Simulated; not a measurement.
# 1T-CdCl2 monolayer in a perpendicular field, part 2 of 3

Wanted: the out-of-plane response of the 1T-CdCl2 monolayer. A positive field points along +c.

Plane-wave DFT, PBE-D3(BJ), built-in PAW (the session's first sound run).

So far. Step 2 (Relaxing the slab): The lattice constant a goes from 3.910 to 3.848 Å.

## 3. Single point, field 0

A sawtooth potential applies the field, turning back in the middle of the vacuum. With the dipole correction the typed value is the field outside the slab. The induced dipole is small, so the SCF threshold is tight.

The cell differs from the one that the last finished run ended in (c 27.378 → 20.911 Å).

input.yaml reads:

```yaml
crystal:
  lattice:
    - [3.8482857045, 0.0, 0.0]
    - [-1.9241428523, 3.3327131812, 0.0]
    - [0.0, 0.0, 20.9109012851]
  atoms:
    - { symbol: Cl, position: [0.6666666667, 0.3333333333, 0.4303975174] }
    - { symbol: Cd, position: [0.0, 0.0, 0.5] }
    - { symbol: Cl, position: [0.3333333333, 0.6666666667, 0.5696024826] }
kpoints:
  mp_grid: { grid: [12, 12, 1] }
  band_path:
    path: [[0, 0, 0], [0.5, 0, 0], [0.33333333, 0.33333333, 0], [0, 0, 0]]
    npoints: 16
hamiltonian:
  xc: pbe
  dispersion: d3bj
scf:
  occupations: { method: fermi_dirac, width: 0.05 }
  convergence: { dr2_threshold: 1.0e-10 }
efield:
  axis: 3
  dipole_correction: true
  ramp_position: 0.97
  ramp_width: 0.06
  amplitude: 0
output:
  dos: { projected: true, e_range: [-6, 5] }
  bader: true
  write_potential: true
  write_density: true
  volumetric_format: npy
  elf: true
```

Launch:

```sh
dft run input.yaml --threads 2 --pin off --max-ram 3072MiB --backend cpu --events-out ev --progress --plain --runs-dir out
```

Numbers of over 12 decimals in the logs are rounded to 6 here.

What it wrote:

```text
[...]
Crystal: 3 atoms, lattice volume = 268.187 Å³
Basis set: ecut = 420 eV, 5205 PW (Γ)
Bands: 21, of which v1, the nominal top of the filled ones, is band 17 counted from 1 (16 counted from 0)
Symmetry: 6 space group operations
k-points: 19 of 144 (time reversal used)
[...]
SCF iter   1: F=—  HF=-10417.284252 eV  |F-HF|=—  |Δ(HF+E_count)|=         —  Δρ=3.22e-4  dr2=1.44e-4  ethr=1.77e-3  p=0.000 e·Å  D=1.74e-14 V/Å  ΔV_dip=-0.00 eV  dr2_dipole=2.30e-11  V_vac-E_F(+/−)=5.92/5.92 eV  ⟨swp⟩=11.3  Hψ=2614  notcnv=0
efield: sawtooth ramp at fractional position 0.9700 (set: `efield.ramp_position`, or a place that a band, a saddle search or an elastic batch's reference lends), width 0.0600; the density the first Hamiltonian is built on has a dipole p = 0.000 e·Å; the dipole correction subtracts the counter field D = 1.74e-14 V/Å, which shifts the + side's vacuum level by -0.00 eV against the − side's; the planar-averaged density in the ramp window peaks in size at 1.3e-6 e/Å³
[...]
SCF iter   2: F=—  HF=-10417.284904 eV  |F-HF|=—  |Δ(HF+E_count)|=   6.52e-4  Δρ=2.81e-4  dr2=3.03e-4  ethr=4.23e-7  p=-0.000 e·Å  D=-1.32e-6 V/Å  ΔV_dip=0.00 eV  dr2_dipole=1.58e-10  V_vac-E_F(+/−)=5.93/5.93 eV  ⟨swp⟩=3.2  Hψ=1081  notcnv=0
[...]
SCF iter  10: F=-10417.285042 eV  HF=-10417.285042 eV  |F-HF|=1.64e-11  |Δ(HF+E_count)|=   1.14e-9  Δρ=1.22e-7  dr2=4.35e-11  ethr=1.00e-12  p=-0.000 e·Å  D=-1.09e-7 V/Å  ΔV_dip=0.00 eV  dr2_dipole=2.46e-13  V_vac-E_F(+/−)=5.93/5.93 eV  ⟨swp⟩=4.0  Hψ=1592  notcnv=0
SCF 1 converged in 10 iterations: F = -10417.285042 eV  dr2 = 4.35e-11
[...]
NSCF: frozen V_eff on 49 k-points
efield: sawtooth ramp at fractional position 0.9700 (kept from the solve that this one continues, or follows in the run), width 0.0600; the density the first Hamiltonian is built on has a dipole p = -0.000 e·Å; the dipole correction subtracts the counter field D = -1.09e-7 V/Å, which shifts the + side's vacuum level by +0.00 eV against the − side's; the planar-averaged density in the ramp window peaks in size at 9.0e-8 e/Å³
WARN: The output density's exchange-correlation potential varies sharply where the density is thin. Do not read a vacuum level from v_tot or v_xc, or from such a field of the output density. On a cell that repeats whose density bears no net charge and no dipole along the vacuum's axis use v_es (v_loc + v_h of the components); under efield.dipole_correction with no amplitude use v_es + v_field, which holds any externa [...]
SCF converged after 10 iterations
Free energy (F): -10417.285042 eV
[...]
Internal energy: -10417.285042 eV  (E = F + TS)
E sigma→0 (E₀):  -10417.285042 eV
Fermi energy:    -2.656898 eV
Dipole field:    D = 0.000000 V/Å  (p = 0.000001 e·Å, saw-weighted, corrected)
Work function:   Φ+ = 5.9302 eV   Φ− = 5.9302 eV
Levels:          The Fermi level and band energies are counted from a zero that moves with the ramp; work functions are not
[...]
--- Band table (eV; the first three rows and the last of 19) ---
  k-point 0: bands = [... 13 lower, -5.2534, -5.2534, -4.7158, -4.7158, -0.7503, 1.5514, 3.0092, 3.0220]
  k-point 1: bands = [... 13 lower, -5.3353, -5.3056, -4.8655, -4.7254, -0.5632, 1.7870, 3.0558, 3.1066]
  k-point 2: bands = [... 13 lower, -5.4520, -5.3036, -5.1732, -4.7451, -0.1443, 2.3055, 3.1261, 3.3604]
  k-point 18: bands = [... 13 lower, -6.6838, -6.3860, -5.0090, -5.0090, 0.6290, 3.7987, 3.7987, 5.0412]
--- Bader charges: 3 sites ---
  site symbol  charge [e]  shift [e]
     0     Cl     -0.5658     0.0010
     1     Cd      1.1316     0.0021
     2     Cl     -0.5658     0.0010
  estimated error of the sums over rays = 2.6e-4 e
```

Wall time 20 s (2 threads of Arm Neoverse V1, shared host); peak memory 0.49 GiB.

This step gave:

```
gap on the k-mesh                  : 3.966 eV
dipole along the normal            : 6.92e-7 e·Å
gap along the path                 : 3.966 eV
smallest direct gap along the path : 3.966 eV
ionisation energy, upper face      : 7.989 eV
electron affinity, upper face      : 4.024 eV
gap, the smaller of path and mesh  : 3.966 eV
```

Running mean over a fixed 2.8 Å (it still follows the layers) of the planar mean; the ramp of the sawtooth is left out. The electron's electrostatic potential energy less the Fermi level by z:

| z (Å) | electron's electrostatic potential energy less the Fermi level (eV) |
| --- | --- |
| 3.0 | 5.93 |
| 3.5 | 5.93 |
| 4.0 | 5.93 |
| 4.5 | 5.93 |
| 5.0 | 5.93 |
| 5.5 | 5.93 |
| 6.0 | 5.91 |
| 6.5 | 5.84 |
| 7.0 | 5.44 |
| 7.5 | 4.04 |
| 8.0 | 2.15 |
| 8.5 | 0.474 |
| 9.0 | -1.33 |
| 9.5 | -3.07 |
| 10.0 | -3.90 |
| 10.5 | -3.99 |
| 11.0 | -3.84 |
| 11.5 | -2.80 |
| 12.0 | -0.987 |
| 12.5 | 0.767 |
| 13.0 | 2.48 |
| 13.5 | 4.36 |
| 14.0 | 5.56 |
| 14.5 | 5.86 |
| 15.0 | 5.92 |
| 15.5 | 5.93 |
| 16.0 | 5.93 |
| 16.5 | 5.93 |
| 17.0 | 5.93 |
| 17.5 | 5.93 |
| 18.0 | 5.93 |

The density of states has structure finer than the step of the table below, so its rows give means over 0.25 eV, whole bins alone (the curve runs from -6 to 3.9 eV). Peaks (eV: height): -5.170: 15.2, -3.270: 8.31, -2.640: 10.4, -2.420: 15.7, -2.220: 25.4, 2.930: 5.17.

Density of states against energy, zero at the Fermi level of the run, which the smearing sets inside the gap; means over each step:

| energy (eV) | density of states (states/eV a cell) |
| --- | --- |
| -5.50 | 0 |
| -5.25 | 2.85 |
| -5.00 | 3.24 |
| -4.75 | 1.89 |
| -4.50 | 1.29 |
| -4.25 | 2.58 |
| -4.00 | 2.00 |
| -3.75 | 2.46 |
| -3.50 | 4.13 |
| -3.25 | 5.18 |
| -3.00 | 3.06 |
| -2.75 | 3.10 |
| -2.50 | 4.96 |
| -2.25 | 11.6 |
| -2.00 | 1.23 |
| -1.75 | 0 |
| -1.50 | 0 |
| -1.25 | 0 |
| -1.00 | 0 |
| -0.75 | 0 |
| -0.50 | 0 |
| -0.25 | 0 |
| 0.00 | 0 |
| 0.25 | 0 |
| 0.50 | 0 |
| 0.75 | 0 |
| 1.00 | 0 |
| 1.25 | 0 |
| 1.50 | 0 |
| 1.75 | 0 |
| 2.00 | 0.202 |
| 2.25 | 0.339 |
| 2.50 | 0.483 |
| 2.75 | 1.63 |
| 3.00 | 3.90 |
| 3.25 | 1.41 |
| 3.50 | 0 |

Projected DOS per atom over height of the atomic layer and energy from the Fermi level. Layers: Cl Cd Cl from below.

Values in states/eV, 22 rows by 3 columns, each cell a mean:
```
0.00 0.00 0.00
0.28 1.11 0.28
0.36 1.34 0.36
0.07 0.23 0.07
0.02 0.06 0.02
0.00 0.00 0.00
0.00 0.00 0.00
0.00 0.00 0.00
0.00 0.00 0.00
0.00 0.00 0.00
0.00 0.00 0.00
0.00 0.00 0.00
0.00 0.00 0.00
3.41 0.41 3.41
1.58 0.10 1.58
1.95 0.06 1.95
1.81 0.06 1.81
1.08 0.06 1.08
0.75 0.03 0.75
0.93 0.70 0.93
0.63 0.58 0.63
0.00 0.00 0.00
```
Columns: height of the atomic layer (Å) from 9 to 11.9; rows upwards: energy from the Fermi level (eV) from -5.96 to 3.85.

Electronic bands along the path, in eV, zero at the Fermi level of the run, which the smearing sets inside the gap:

| point | band 14 | band 15 | band 16 | band 17 | band 18 | band 19 | band 20 | band 21 |
| --- | --- | --- | --- | --- | --- | --- | --- | --- |
| Γ | -2.60 | -2.60 | -2.06 | -2.06 | 1.91 | 4.21 | 5.67 | 5.68 |
| halfway | -3.00 | -2.96 | -2.45 | -2.11 | 2.86 | 5.12 | 6.16 | 6.43 |
| M | -3.41 | -3.28 | -2.24 | -2.13 | 2.75 | 5.01 | 7.26 | 7.37 |
| halfway | -3.72 | -3.37 | -2.35 | -2.24 | 3.06 | 5.64 | 6.98 | 7.58 |
| K | -4.03 | -3.73 | -2.35 | -2.35 | 3.29 | 6.46 | 6.46 | 7.70 |
| halfway | -3.49 | -2.83 | -2.38 | -2.29 | 3.03 | 5.73 | 5.89 | 6.71 |
| Γ | -2.60 | -2.60 | -2.06 | -2.06 | 1.91 | 4.21 | 5.67 | 5.68 |

ELF in the ca plane at fractional y = 0.000, with atoms of Cd within 0.2 Å of it. It is the smooth field of the valence electrons, not physical close to the nuclei.

Ten even steps from '0' (0.00) to '9' (0.87), each cell a mean:
```
00000000000000000000024786410000000000000000
00000000000000000001112454211100000000000000
00000000000000000134421121124431000000000000
00000000000000002467763101367764100000000000
00000000000000013578875101588875210000000000
00000000000000012578874101478874200000000000
00000000000000001356642111246653100000000000
00000000000000000012211332112210000000000000
00000000000000000000013565310000000000000000
00000000000000000000024797420000000000000000
```
Columns run along c (16.0 Å, from fractional 0.08 to 0.85 of the cell), rows up along a (3.8 Å). Atoms in or near the plane, at fractional coordinates: Cd at (0.50, 0.00).

Electrostatic potential energy in the ca plane at fractional y = 0.000, with atoms of Cd within 0.2 Å of it. With pseudopotentials it is smooth inside the atoms' cores, unlike the true potential.

Values in eV, 6 rows by 16 columns, each cell a mean:
```
  3   3   3   3   3   3   3  -3 -22 -19   0   3   3   3   3   3
  3   3   3   3   3   3   3   0  -9  -6   1   3   3   3   3   3
  3   3   3   3   3   3   2  -1   0   0  -1   3   3   3   3   3
  3   3   3   3   3   3   2  -1  -1  -1   0   3   3   3   3   3
  3   3   3   3   3   3   3  -1 -14 -11   1   3   3   3   3   3
  3   3   3   3   3   3   3  -3 -23 -20   0   3   3   3   3   3
```
Columns run along c (16.0 Å, from fractional 0.08 to 0.85 of the cell; values clipped at the 3rd and 97th percentile), rows up along a (3.8 Å). Atoms in or near the plane, at fractional coordinates: Cd at (0.50, 0.00).

Valence density in the ca plane at fractional y = 0.000, with atoms of Cd within 0.2 Å of it. It is the smooth field of the valence electrons, not physical close to the nuclei.

Ten steps, logarithmic in the rise over the least value, from '0' (0 e/Å³) to '9' (24 e/Å³), each cell a mean:
```
00000000000000000000025898410000000000000000
00000000000000000000013565210000000000000000
00000000000000000000011121110000000000000000
00000000000000000001111000111100000000000000
00000000000000000001111000111100000000000000
00000000000000000001111000111100000000000000
00000000000000000000111111111000000000000000
00000000000000000000012343110000000000000000
00000000000000000000014786310000000000000000
00000000000000000000026898510000000000000000
```
Columns run along c (16.0 Å, from fractional 0.08 to 0.85 of the cell), rows up along a (3.8 Å). Atoms in or near the plane, at fractional coordinates: Cd at (0.50, 0.00).

The gap is 3.97 eV, with the valence edge 7.99 eV and the conduction edge 4.02 eV under the upper vacuum level.

## 4. Atoms held, field 0.03 V/Å

input.yaml: that of step 3 with these lines changed.

```diff
@@ -25,6 +25,4 @@
   ramp_width: 0.06
-  amplitude: 0
+  amplitude: 0.03
 output:
-  dos: { projected: true, e_range: [-6, 5] }
-  bader: true
   write_potential: true
@@ -32,2 +30 @@
   volumetric_format: npy
-  elf: true
```

What it wrote:

```text
[...]
Crystal: 3 atoms, lattice volume = 268.187 Å³
Basis set: ecut = 420 eV, 5205 PW (Γ)
Bands: 21, of which v1, the nominal top of the filled ones, is band 17 counted from 1 (16 counted from 0)
Symmetry: 6 space group operations
k-points: 19 of 144 (time reversal used)
[...]
--- Band table (eV; the first three rows and the last of 19) ---
  k-point 0: bands = [... 13 lower, -5.2535, -5.2535, -4.7157, -4.7157, -0.7503, 1.5512, 2.9271, 3.0998]
  k-point 1: bands = [... 13 lower, -5.3353, -5.3057, -4.8654, -4.7253, -0.5633, 1.7868, 2.9925, 3.1660]
  k-point 2: bands = [... 13 lower, -5.4522, -5.3036, -5.1731, -4.7451, -0.1444, 2.3049, 3.1087, 3.3717]
  k-point 18: bands = [... 13 lower, -6.6824, -6.3860, -5.0118, -5.0061, 0.6290, 3.7977, 3.7996, 5.0407]
[key lines of the parts left out:]
SCF converged after 11 iterations
Free energy (F): -10417.285169 eV
Fermi energy:    -2.656914 eV
Dipole field:    D = 0.005742 V/Å  (p = 0.008509 e·Å, saw-weighted, corrected)
```

Run time: 12 s. Hardware: 2 threads; peak memory 0.46 GiB; 24 s of CPU time.

The dipole is 0.00851 e·Å, and the gap 3.965 eV.

## 5. Atoms held, field -0.03 V/Å

input.yaml: that of step 4 with these lines changed.

```diff
@@ -25,3 +25,3 @@
   ramp_width: 0.06
-  amplitude: 0.03
+  amplitude: -0.03
 output:
```

What it wrote:

```text
[...]
Crystal: 3 atoms, lattice volume = 268.187 Å³
Basis set: ecut = 420 eV, 5205 PW (Γ)
Bands: 21, of which v1, the nominal top of the filled ones, is band 17 counted from 1 (16 counted from 0)
Symmetry: 6 space group operations
k-points: 19 of 144 (time reversal used)
[...]
--- Band table (eV; the first three rows and the last of 19) ---
  k-point 0: bands = [... 13 lower, -5.2535, -5.2535, -4.7157, -4.7157, -0.7503, 1.5512, 2.9271, 3.0998]
  k-point 1: bands = [... 13 lower, -5.3353, -5.3057, -4.8654, -4.7253, -0.5633, 1.7868, 2.9925, 3.1660]
  k-point 2: bands = [... 13 lower, -5.4522, -5.3036, -5.1731, -4.7451, -0.1444, 2.3049, 3.1087, 3.3717]
  k-point 18: bands = [... 13 lower, -6.6824, -6.3860, -5.0118, -5.0061, 0.6290, 3.7977, 3.7996, 5.0407]
[key lines of the parts left out:]
SCF converged after 11 iterations
Free energy (F): -10417.285169 eV
Fermi energy:    -2.656914 eV
Dipole field:    D = -0.005742 V/Å  (p = -0.008509 e·Å, saw-weighted, corrected)
```

Run time: 12 s. Hardware: 2 threads; peak memory 0.46 GiB.

The dipole is -0.00851 e·Å, and the gap 3.965 eV.

## 6. Single point, field 0.15 V/Å

input.yaml: that of step 5 with these lines changed.

```diff
@@ -25,3 +25,3 @@
   ramp_width: 0.06
-  amplitude: -0.03
+  amplitude: 0.15
 output:
```

What it wrote:

```text
[...]
Crystal: 3 atoms, lattice volume = 268.187 Å³
Basis set: ecut = 420 eV, 5205 PW (Γ)
Bands: 21, of which v1, the nominal top of the filled ones, is band 17 counted from 1 (16 counted from 0)
Symmetry: 6 space group operations
k-points: 19 of 144 (time reversal used)
[...]
--- Band table (eV; the first three rows and the last of 19) ---
  k-point 0: bands = [... 13 lower, -5.2570, -5.2570, -4.7136, -4.7136, -0.7523, 1.5472, 2.5325, 3.3111]
  k-point 1: bands = [... 13 lower, -5.3344, -5.3090, -4.8634, -4.7235, -0.5652, 1.7807, 2.6147, 3.3941]
  k-point 2: bands = [... 13 lower, -5.4549, -5.3039, -5.1710, -4.7437, -0.1460, 2.2871, 2.8515, 3.4466]
  k-point 18: bands = [... 13 lower, -6.6779, -6.3858, -5.0228, -4.9948, 0.6282, 3.7918, 3.8015, 5.0286]
[key lines of the parts left out:]
SCF converged after 11 iterations
Free energy (F): -10417.288233 eV
Fermi energy:    -2.657276 eV
Dipole field:    D = 0.028711 V/Å  (p = 0.042552 e·Å, saw-weighted, corrected)
```

It took 12 s on 2 threads; peak memory 0.45 GiB.

The dipole is 0.0426 e·Å, and the gap 3.961 eV.

## 7. Single point, field 0.25 V/Å

input.yaml: that of step 6 with these lines changed.

```diff
@@ -25,3 +25,3 @@
   ramp_width: 0.06
-  amplitude: 0.15
+  amplitude: 0.25
 output:
```

What it wrote:

```text
[...]
Crystal: 3 atoms, lattice volume = 268.187 Å³
Basis set: ecut = 420 eV, 5205 PW (Γ)
Bands: 21, of which v1, the nominal top of the filled ones, is band 17 counted from 1 (16 counted from 0)
Symmetry: 6 space group operations
k-points: 19 of 144 (time reversal used)
[...]
--- Band table (eV; the first three rows and the last of 19) ---
  k-point 0: bands = [... 13 lower, -5.2633, -5.2633, -4.7099, -4.7099, -0.7560, 1.5368, 2.1471, 3.0279]
  k-point 1: bands = [... 13 lower, -5.3330, -5.3150, -4.8599, -4.7201, -0.5688, 1.7637, 2.2427, 3.0956]
  k-point 2: bands = [... 13 lower, -5.4600, -5.3044, -5.1672, -4.7412, -0.1491, 2.2259, 2.5571, 3.2457]
  k-point 18: bands = [... 13 lower, -6.6759, -6.3854, -5.0319, -4.9852, 0.6267, 3.7850, 3.8009, 5.0053]
[key lines of the parts left out:]
SCF converged after 10 iterations
Free energy (F): -10417.293907 eV
Fermi energy:    -2.657981 eV
Dipole field:    D = 0.047858 V/Å  (p = 0.070929 e·Å, saw-weighted, corrected)
```

The job ended after 12 s (2 threads; peak memory 0.46 GiB; 24 s of CPU time).

The dipole is 0.0709 e·Å, and the gap 3.954 eV.

## 8. Single point, field -0.25 V/Å

input.yaml: that of step 7 with these lines changed.

```diff
@@ -25,4 +25,6 @@
   ramp_width: 0.06
-  amplitude: 0.25
+  amplitude: -0.25
 output:
+  dos: { projected: true, e_range: [-6, 5] }
+  bader: true
   write_potential: true
@@ -30 +32,2 @@
   volumetric_format: npy
+  elf: true
```

What it wrote:

```text
[...]
Crystal: 3 atoms, lattice volume = 268.187 Å³
Basis set: ecut = 420 eV, 5205 PW (Γ)
Bands: 21, of which v1, the nominal top of the filled ones, is band 17 counted from 1 (16 counted from 0)
Symmetry: 6 space group operations
k-points: 19 of 144 (time reversal used)
[...]
k-point 2: bands = [... 13 lower, -5.4600, -5.3044, -5.1672, -4.7412, -0.1491, 2.2259, 2.5571, 3.2457]
  k-point 18: bands = [... 13 lower, -6.6759, -6.3854, -5.0319, -4.9852, 0.6267, 3.7850, 3.8009, 5.0053]
--- Bader charges: 3 sites ---
  site symbol  charge [e]  shift [e]
     0     Cl     -0.5561     0.0010
     1     Cd      1.1315     0.0021
     2     Cl     -0.5754     0.0010
  estimated error of the sums over rays = 2.6e-4 e
[key lines of the parts left out:]
SCF converged after 10 iterations
Free energy (F): -10417.293907 eV
Fermi energy:    -2.657980 eV
Dipole field:    D = -0.047857 V/Å  (p = -0.070929 e·Å, saw-weighted, corrected)
```

The job ended after 20 s (2 threads; peak memory 0.48 GiB).

The dipole is -0.0709 e·Å, and the gap 3.954 eV.

## 9. Response, atoms held

This step: plane-wave DFT, PBE-D3(BJ), built-in PAW; response to a field along the normal, atoms held.

The dipoles give the slope, and the difference of two potentials shows where the field is screened.

This step gave:

- equivalent conductor thickness p/(ε₀AE): 4.002 Å
- distance between the outer atoms: 2.911 Å

Table of dipole of the cell by applied field:

| applied field (V/Å) | dipole of the cell (e·Å) |
| --- | --- |
| -0.250 | -0.0709 |
| -0.030 | -0.00851 |
| 0.000 | 6.9e-7 |
| 0.030 | 0.00851 |
| 0.150 | 0.0426 |
| 0.250 | 0.0709 |

Local field over the applied field, running mean. From the potentials at -0.03 and 0.03 V/Å; running mean over 2.5 Å. Local field over applied field against z:

| z (Å) | local field over applied field |
| --- | --- |
| 4.07 | 1.000 |
| 4.36 | 1.000 |
| 4.79 | 0.999 |
| 5.08 | 0.999 |
| 5.52 | 0.996 |
| 5.81 | 0.991 |
| 6.10 | 0.982 |
| 6.53 | 0.952 |
| 6.83 | 0.913 |
| 7.12 | 0.854 |
| 7.55 | 0.734 |
| 7.84 | 0.643 |
| 8.28 | 0.502 |
| 8.57 | 0.414 |
| 8.86 | 0.338 |
| 9.29 | 0.255 |
| 9.58 | 0.223 |
| 9.87 | 0.206 |
| 10.31 | 0.196 |
| 10.60 | 0.196 |
| 11.04 | 0.206 |
| 11.33 | 0.223 |
| 11.62 | 0.255 |
| 12.05 | 0.338 |
| 12.34 | 0.414 |
| 12.63 | 0.502 |
| 13.07 | 0.643 |
| 13.36 | 0.734 |
| 13.80 | 0.854 |
| 14.09 | 0.913 |
| 14.38 | 0.952 |
| 14.81 | 0.982 |
| 15.10 | 0.991 |
| 15.39 | 0.996 |
| 15.83 | 0.999 |
| 16.12 | 0.999 |
| 16.55 | 1.000 |
| 16.84 | 1.000 |

Electrons, planar mean, per unit field. The induced electron density by z:

| z (Å) | induced electron density (e/Å³ per V/Å) |
| --- | --- |
| 4.07 | 3.0e-7 |
| 4.36 | 6.9e-7 |
| 4.79 | 2.3e-6 |
| 5.08 | 5.0e-6 |
| 5.52 | 1.6e-5 |
| 5.81 | 3.5e-5 |
| 6.10 | 7.3e-5 |
| 6.53 | 2.1e-4 |
| 6.83 | 4.2e-4 |
| 7.12 | 7.8e-4 |
| 7.55 | 0.00183 |
| 7.84 | 0.00283 |
| 8.28 | 0.00339 |
| 8.57 | 0.00228 |
| 8.86 | 0.00129 |
| 9.29 | 2.7e-4 |
| 9.58 | -4.1e-4 |
| 9.87 | -8.5e-4 |
| 10.31 | -3.5e-4 |
| 10.60 | 3.5e-4 |
| 11.04 | 8.5e-4 |
| 11.33 | 4.1e-4 |
| 11.62 | -2.7e-4 |
| 12.05 | -0.00129 |
| 12.34 | -0.00228 |
| 12.63 | -0.00339 |
| 13.07 | -0.00283 |
| 13.36 | -0.00183 |
| 13.80 | -7.8e-4 |
| 14.09 | -4.2e-4 |
| 14.38 | -2.1e-4 |
| 14.81 | -7.3e-5 |
| 15.10 | -3.5e-5 |
| 15.39 | -1.6e-5 |
| 15.83 | -5.0e-6 |
| 16.12 | -2.3e-6 |
| 16.55 | -6.9e-7 |
| 16.84 | -3.0e-7 |

The smaller of the gaps on the path and on the k-mesh, counted as 0 under 0.03 eV; in a wide-gap layer a fall can come from a state in the tilted vacuum. Gap against applied field:

| applied field (V/Å) | gap (eV) |
| --- | --- |
| -0.250 | 3.95 |
| -0.030 | 3.97 |
| 0.000 | 3.97 |
| 0.030 | 3.97 |
| 0.150 | 3.96 |
| 0.250 | 3.95 |

By hand: between -0.03 and 0.03 V/Å the dipole changes by 0.01702 e·Å, a slope of 0.2836 e·Å²/V. A perfect conductor of thickness t has p = ε₀AEt, so t = 180.95 × 0.2836 / 12.825 = 4.00 Å (e/ε₀ = 180.95 V·Å, A in Å²).

The induced dipole is that of a conductor 4.00 Å thick.

[end of part 2 of 3]

[Logs are printed without paths, hosts, clocks, repeated set-up lines and the standing remarks that a program may print on its own settings, such as how far it seeks lower states.]

[Hosts, paths, dates, database ids (printed as entryN), source tags and the programs' standing remarks are cut or masked in the printed files.]

[Maps of the electrostatic potential energy from the program leave out the sawtooth potential of an applied field or a dipole correction, so their vacuum need not be flat; planar profiles and work functions include it.]

[The density of states shown here was stored with 400 of the rows of the run's finer table, so its peaks can read low, often by over a quarter, or be missed, and its means over a window can be off by a tenth or more.]
